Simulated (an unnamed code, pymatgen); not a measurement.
**An unknown phase: cell and symmetry from its lines**

Radiation: neutrons of λ = 1.1545 Å. One phase. Its formula is NiH2S2. Its calculated density is 2.76 g/cm³.

Simulated with pymatgen: kinematic powder neutron diffraction, constant wavelength, bound coherent scattering lengths of natural elements, Lorentz factor 1/(sin² θ cos θ), nuclear scattering alone; no thermal factor. In this Laue class inequivalent planes fall at the same angle; a line is named by one strong member, which may differ between radiations. Listed are lines of intensity 2 or more between 1° and 65°.

```csv
2θ (°),I
10.398,100.0
20.823,27.7
20.884,2.0
23.327,13.4
29.659,60.2
36.481,5.5
38.035,48.9
38.106,37.3
42.376,7.3
42.408,3.2
42.505,4.8
43.754,4.2
47.698,25.5
47.786,5.9
53.777,20.6
57.126,8.8
57.230,17.5
58.240,5.2
58.393,9.5
61.504,33.9
61.578,3.9
```

**Task.** Index the lines, give the cell and say what the absences tell of the space group.

A cell with hexagonal axes accounts for every line: 1/d² = 4(h² + hk + k²)/(3a²) + l²/c². Least squares over the listed lines gives 4/(3a²) = 0.098007 and 1/c² = 0.024644 Å⁻².

| 2θ (°) | 1/d² obs | hkl | 1/d² calc |
| --- | --- | --- | --- |
| 10.398 | 0.02464 | 001 | 0.02464 |
| 20.823 | 0.09801 | 100 | 0.09801 |
| 20.884 | 0.09858 | 002 | 0.09858 |
| 23.327 | 0.12265 | 101 | 0.12265 |
| 29.659 | 0.19659 | 012 | 0.19658 |
| 36.481 | 0.29402 | 110 | 0.29402 |
| 38.035 | 0.31866 | 111 | 0.31867 |
| 38.106 | 0.31981 | 103 | 0.31981 |
| 42.376 | 0.39203 | 200 | 0.39203 |
| 42.408 | 0.39259 | 112 | 0.39260 |
| 42.505 | 0.39431 | 004 | 0.39431 |
| 43.754 | 0.41667 | 201 | 0.41667 |
| 47.698 | 0.49061 | 202 | 0.49061 |
| 47.786 | 0.49232 | 104 | 0.49232 |
| 53.777 | 0.61382 | 023 | 0.61383 |
| 57.126 | 0.68605 | 210 | 0.68605 |
| 57.230 | 0.68834 | 114 | 0.68833 |
| 58.240 | 0.71070 | 211 | 0.71069 |
| 58.393 | 0.71411 | 105 | 0.71411 |
| 61.504 | 0.78463 | 122 | 0.78463 |
| 61.578 | 0.78633 | 024 | 0.78634 |

Cell: a = 3.6884 Å, c = 6.3700 Å; volume 75.1 Å³.

In the true structure no condition holds for general hkl: the lattice is primitive. The space group sets no further condition on zones or rows. Absences alone leave P3, P-3, P312, P321, P3m1, P31m, P-31m, P-3m1, P6, P-6, P6/m, P622, P6mm, P-6m2, P-62m and P6/mmm; intensities must choose among them.

Z = ρV/(1.6605 M) = 2.76 × 75.1/(1.6605 × 124.84) = 1.00, so Z = 1.

The structure behind the pattern is NiH2S2 in P-3m1 (no. 164):

| site | atom | x | y | z |
| --- | --- | --- | --- | --- |
| 1a | Ni | 0 | 0 | 0 |
| 2d | S | 2/3 | 1/3 | 0.8222 |
| 2d | H | 2/3 | 1/3 | 0.6086 |

A made-up structure: cell and coordinates come from a PBE relaxation of a made-up starting structure.

Run times and hardware (NiH2S2), all on 4 threads of Arm Neoverse V1, shared host:

| program | run | level | atoms | k-mesh | cutoff | wall time |
| --- | --- | --- | --- | --- | --- | --- |
| pymatgen | neutron powder pattern | – | – | – | – | 1.2 s |
| unnamed code | cell relaxation | PBE, spin-polarised | 5 | 8×8×5 | 420 eV | 30 s |

[Logs are printed without paths, hosts, clocks, repeated set-up lines and the standing remarks that a program may print on its own settings, such as how far it seeks lower states.]

[A formula made up here can match a known compound.]
